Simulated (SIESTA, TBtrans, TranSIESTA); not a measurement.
# Green-function transport: 9 atomic layers of Si(001), Si-terminated, between Al(100) leads (relaxed at zero bias, lead layers held), part 2 of 2

How does 9 atomic layers of Si(001), Si-terminated, between Al(100) leads (relaxed at zero bias, lead layers held) carry current as the voltage rises? The current runs along the third cell vector; the first and last atoms are layers of the leads.

SIESTA 5.4.2, TranSIESTA 5.4.2 and TBtrans 5.4.2; LDA, numerical atomic orbitals (DZP), PseudoDojo norm-conserving files converted to PSML; Green functions with half-infinite leads (the session's first sound run).

So far, conductance (G₀): step 5 (transmission at zero bias) 0.150. Also open channels of the lead: step 5 3.28.

## Step 6: The open system under bias

This step: LDA, numerical atomic orbitals (DZP), PseudoDojo norm-conserving files converted to PSML; open system by non-equilibrium Green functions (TranSIESTA 5.4.2).

The lower lead's level is set to +0.1 eV and the upper one's to -0.1 eV. The run starts from the density of the voltage before, since a large jump in bias often fails to converge.

Input file DEV.fdf:

```
SystemLabel DEV
NumberOfAtoms 35
NumberOfSpecies 2
%block ChemicalSpeciesLabel
  1 13 Al
  2 14 Si
%endblock ChemicalSpeciesLabel
LatticeConstant 1.0 Ang
%block LatticeVectors
  4.040000 0.000000 0.000000
  0.000000 4.040000 0.000000
  0.000000 0.000000 37.333827
%endblock LatticeVectors
AtomicCoordinatesFormat Ang
%block AtomicCoordinatesAndAtomicSpecies
  0.000000 0.000000 1.010000 1
  2.020000 2.020000 1.010000 1
  2.020000 0.000000 3.030000 1
  0.000000 2.020000 3.030000 1
  0.000000 0.000000 5.050000 1
  2.020000 2.020000 5.050000 1
  2.020000 0.000000 7.070000 1
  0.000000 2.020000 7.070000 1
  0.000000 0.000000 8.950688 1
  2.020000 2.020000 9.062992 1
  2.020000 0.000000 10.887175 1
  0.000000 2.020000 11.029634 1
  0.000000 0.000000 12.587007 2
  2.020000 -0.000000 13.886383 2
  2.020000 2.020000 15.134429 2
  -0.000000 2.020000 16.392812 2
  0.000000 0.000000 17.657100 2
  2.020000 0.000000 18.921423 2
  2.020000 2.020000 20.180318 2
  0.000000 2.020000 21.429381 2
  0.000000 0.000000 22.731397 2
  2.020000 0.000000 24.291261 1
  0.000000 2.020000 24.434438 1
  0.000000 0.000000 26.385585 1
  2.020000 2.020000 26.267788 1
  2.020000 -0.000000 28.303128 1
  0.000000 2.020000 28.281997 1
  0.000000 0.000000 30.263827 1
  2.020000 2.020000 30.263827 1
  2.020000 0.000000 32.283827 1
  0.000000 2.020000 32.283827 1
  0.000000 0.000000 34.303827 1
  2.020000 2.020000 34.303827 1
  2.020000 0.000000 36.323827 1
  0.000000 2.020000 36.323827 1
%endblock AtomicCoordinatesAndAtomicSpecies
XC.Functional LDA
XC.Authors PW92
PAO.BasisSize DZP
PAO.EnergyShift 0.01 Ry
PAO.SplitNorm 0.15
Mesh.Cutoff 250 Ry
ElectronicTemperature 300 K
Spin non-polarized
MaxSCFIterations 120
SCF.MustConverge true
SCF.DM.Tolerance 0.002
SCF.H.Tolerance 0.03 eV
TS.SCF.DM.Tolerance 0.0001
TS.SCF.H.Tolerance 3.675e-04 Ry
SCF.Mixer.Method Pulay
SCF.Mixer.Weight 0.05
SCF.Mixer.History 4
WriteMullikenPop 1
%block kgrid.MonkhorstPack
  6 0 0 0.0
  0 6 0 0.0
  0 0 2 0.0
%endblock kgrid.MonkhorstPack
%block TS.Elecs
  Left
  Right
%endblock TS.Elecs
%block TS.Elec.Left
  HS ELEC.TSHS
  DM-init bulk
  chemical-potential Left
  semi-inf-direction -A3
  electrode-position 1
  bulk true
  Eta 0.0001 eV
  Out-of-core true
  tbt.Out-of-core false
%endblock TS.Elec.Left
%block TS.Elec.Right
  HS ELEC.TSHS
  DM-init bulk
  chemical-potential Right
  semi-inf-direction +A3
  electrode-position end -1
  bulk true
  Eta 0.0001 eV
  Out-of-core true
  tbt.Out-of-core false
%endblock TS.Elec.Right
%block TS.ChemPots
  Left
  Right
%endblock TS.ChemPots
%block TS.ChemPot.Left
  mu V/2
  contour.eq
    begin
      C-Left
      T-Left
    end
%endblock TS.ChemPot.Left
%block TS.Contour.C-Left
  part circle
  from -30.0 eV + V/2 to -10 kT + V/2
  points 25
  method g-legendre
%endblock TS.Contour.C-Left
%block TS.Contour.T-Left
  part tail
  from prev to inf
  points 10
  method g-fermi
%endblock TS.Contour.T-Left
%block TS.ChemPot.Right
  mu -V/2
  contour.eq
    begin
      C-Right
      T-Right
    end
%endblock TS.ChemPot.Right
%block TS.Contour.C-Right
  part circle
  from -30.0 eV - V/2 to -10 kT - V/2
  points 25
  method g-legendre
%endblock TS.Contour.C-Right
%block TS.Contour.T-Right
  part tail
  from prev to inf
  points 10
  method g-fermi
%endblock TS.Contour.T-Right
TS.Elecs.Neglect.Principal true
TS.Contours.Eq.Pole 2.5 eV
%block TS.Contours.nEq
  neq
%endblock TS.Contours.nEq
%block TS.Contour.nEq.neq
  part line
  from -|V|/2 - 5 kT to |V|/2 + 5 kT
  delta 0.02 eV
  method mid-rule
%endblock TS.Contour.nEq.neq
Diag.ParallelOverK true
SaveElectrostaticPotential true
DM.UseSaveDM true
SolutionMethod transiesta
TS.Voltage 0.2 eV
TS.SCF.dQ.Converge false
TS.Contours.nEq.Eta 0.005 eV
```

Started as:

```bash
> OMP_NUM_THREADS=1 mpirun -n 4 siesta DEV.fdf > main.scf0.2.out
```

Run time: 70 min. Hardware: 4 MPI ranks of Intel Xeon Platinum 8259CL at 2.50GHz (Skylake/Cascade Lake), shared host; peak memory 1.4 GiB.

Under bias the cycle did not settle; smaller steps in voltage or gentler mixing are the usual cure. The sweep ends here.

## Step 7: Self-consistent junction, 0 V: temperature = 600 and shift = 0.03

Changed here: temperature 600 K, energy shift 0.03 Ry. The electronic temperature smooths the filling and the contour's poles. The electrode was run again at this level first.

Changes to DEV.fdf since step 6:

```diff
@@ -54,8 +54,8 @@
 PAO.BasisSize DZP
-PAO.EnergyShift 0.01 Ry
+PAO.EnergyShift 0.03 Ry
 PAO.SplitNorm 0.15
 Mesh.Cutoff 250 Ry
-ElectronicTemperature 300 K
+ElectronicTemperature 600 K
 Spin non-polarized
-MaxSCFIterations 120
+MaxSCFIterations 200
 SCF.MustConverge true
@@ -64,6 +64,6 @@
 TS.SCF.DM.Tolerance 0.0001
-TS.SCF.H.Tolerance 3.675e-04 Ry
+TS.SCF.H.Tolerance 2.205e-04 Ry
 SCF.Mixer.Method Pulay
 SCF.Mixer.Weight 0.05
-SCF.Mixer.History 4
+SCF.Mixer.History 10
 WriteMullikenPop 1
@@ -159,3 +159,3 @@
 SolutionMethod transiesta
-TS.Voltage 0.2 eV
+TS.Voltage 0 eV
 TS.SCF.dQ.Converge false
```

Started as:

```bash
> OMP_NUM_THREADS=1 mpirun -n 4 siesta DEV.fdf > main.v0.scf0.out
```

Run time: 10 min. Hardware: 4 MPI ranks; peak memory 1.3 GiB.

This step gave:

- excess charge of the open region: 0.00991 e

The open region is not held to a fixed charge; it ends 0.0099 electron over neutrality, which is small.

## Step 8: Transmission at zero bias: temperature = 600 and shift = 0.03

This step: LDA, numerical atomic orbitals (DZP), PseudoDojo norm-conserving files converted to PSML; open system by non-equilibrium Green functions (TBtrans 5.4.2).

Input file TBT.fdf:

```
TS.Voltage 0 eV
%block TBT.k
  12 0 0 0.0
  0 12 0 0.0
  0 0 1 0.0
%endblock TBT.k
%block TBT.Contour.line
  from -1.02 eV to 1.02 eV
  delta 0.04 eV
  method mid-rule
%endblock TBT.Contour.line
TBT.T.Bulk true
TBT.DOS.Gf true
TBT.T.Eig 0
TBT.Elecs.Eta 0.0001 eV
%include DEV.fdf
```

Started as:

```bash
> OMP_NUM_THREADS=1 mpirun -n 4 tbtrans TBT.fdf > main.v0.tbt0.out
```

The job ended after 3.4 min (4 MPI ranks; peak memory 0.26 GiB).

Numbers from this step:

```yaml
transmission_at_the_fermi_level: 0.1426
open_channels_of_the_lead: 3.422
conductance: 0.1489 G₀
conductance_per_area: 7.07e13 S/m²
```

One spin. Transmission against energy, zero at the Fermi level:

energy (eV), transmission and a bar from the least value:
```
   -1.000      0.335 ####################
   -0.960      0.334 ####################
   -0.880      0.312 ##################
   -0.840      0.299 #################
   -0.800      0.246 ############
   -0.720      0.191 #######
   -0.680      0.176 ######
   -0.640      0.171 #####
   -0.560      0.154 ####
   -0.520      0.127 #
   -0.440      0.114 
   -0.400      0.119 
   -0.360      0.119 
   -0.280      0.122 #
   -0.240      0.127 #
   -0.200      0.127 #
   -0.120      0.145 ###
   -0.080      0.146 ###
   -0.040      0.147 ###
    0.000      0.143 ###
    0.040      0.145 ###
    0.080      0.154 ####
    0.120      0.170 #####
    0.200      0.180 ######
    0.240      0.185 #######
    0.280      0.225 ##########
    0.360      0.223 ##########
    0.400      0.218 ##########
    0.440      0.221 ##########
    0.520      0.264 ##############
    0.560      0.281 ###############
    0.640      0.322 ###################
    0.680      0.329 ####################
    0.720      0.322 ###################
    0.800      0.331 ####################
    0.840      0.308 ##################
    0.880      0.312 ##################
    0.960      0.398 ##########################
    1.000      0.438 ##############################
```

The conductance is 0.149 G0, 1.0 % under that of the case first run. Per area that is a resistance of 0.0141 Ω µm².

## Step 9: Current against voltage

This step: LDA, numerical atomic orbitals (DZP), PseudoDojo norm-conserving files converted to PSML; open system by non-equilibrium Green functions (SIESTA post-processed).

The currents of all voltages are gathered, beside the estimate that a fixed zero-bias T(E) would give.

The current through one cell, both spins by bias:

| bias (V) | self-consistent (μA) | from the zero-bias transmission (μA) |
| --- | --- | --- |
| 0.000 | 0 | 0 |
| 0.200 | 2.25 | 2.33 |
| 0.400 | 4.32 | 4.73 |

## Step 10: Results

```yaml
conductance_first_run: 0.150 G₀
conductance_temperature_600_k_energy_shift_0p03_ry: 0.149 G₀
largest_force_component_left_on_a_free_atom_in_the_relaxation_shown_at_its_settings: 0.0469 eV/Å
current_at_0p4_v_temperature_600_k_energy_shift_0p03_ry: 4.32 μA
```

In words: The zero-bias conductance is 0.150 G0; for this first case no current-voltage curve was obtained, because fewer than two biased runs ended. In the case first run the junction passes 4.6 % of what the lead's channels allow. At 0.4 V the self-consistent current is 0.91 times what the zero-bias transmission gives. The transverse mesh and the energy step were not refined, so the conductance is not shown to be converged. TranSIESTA warns that the electrodes have fewer than the 20 k-points along the current that it recommends. The barrier is strained to the lead's lattice, with one termination and registry; semilocal functionals give it too small a gap. Of the session's 13 records, 5 are not shown: repeated electrode runs and relaxations, cycles of the same form as earlier ones, some side tests of settings, or summaries that rest on unsound runs.

[Logs are printed without paths, hosts, clocks, repeated set-up lines and the standing remarks that a program may print on its own settings, such as how far it seeks lower states.]

[Hosts, paths, dates, database ids (printed as entryN), source tags and the programs' standing remarks are cut or masked in the printed files.]
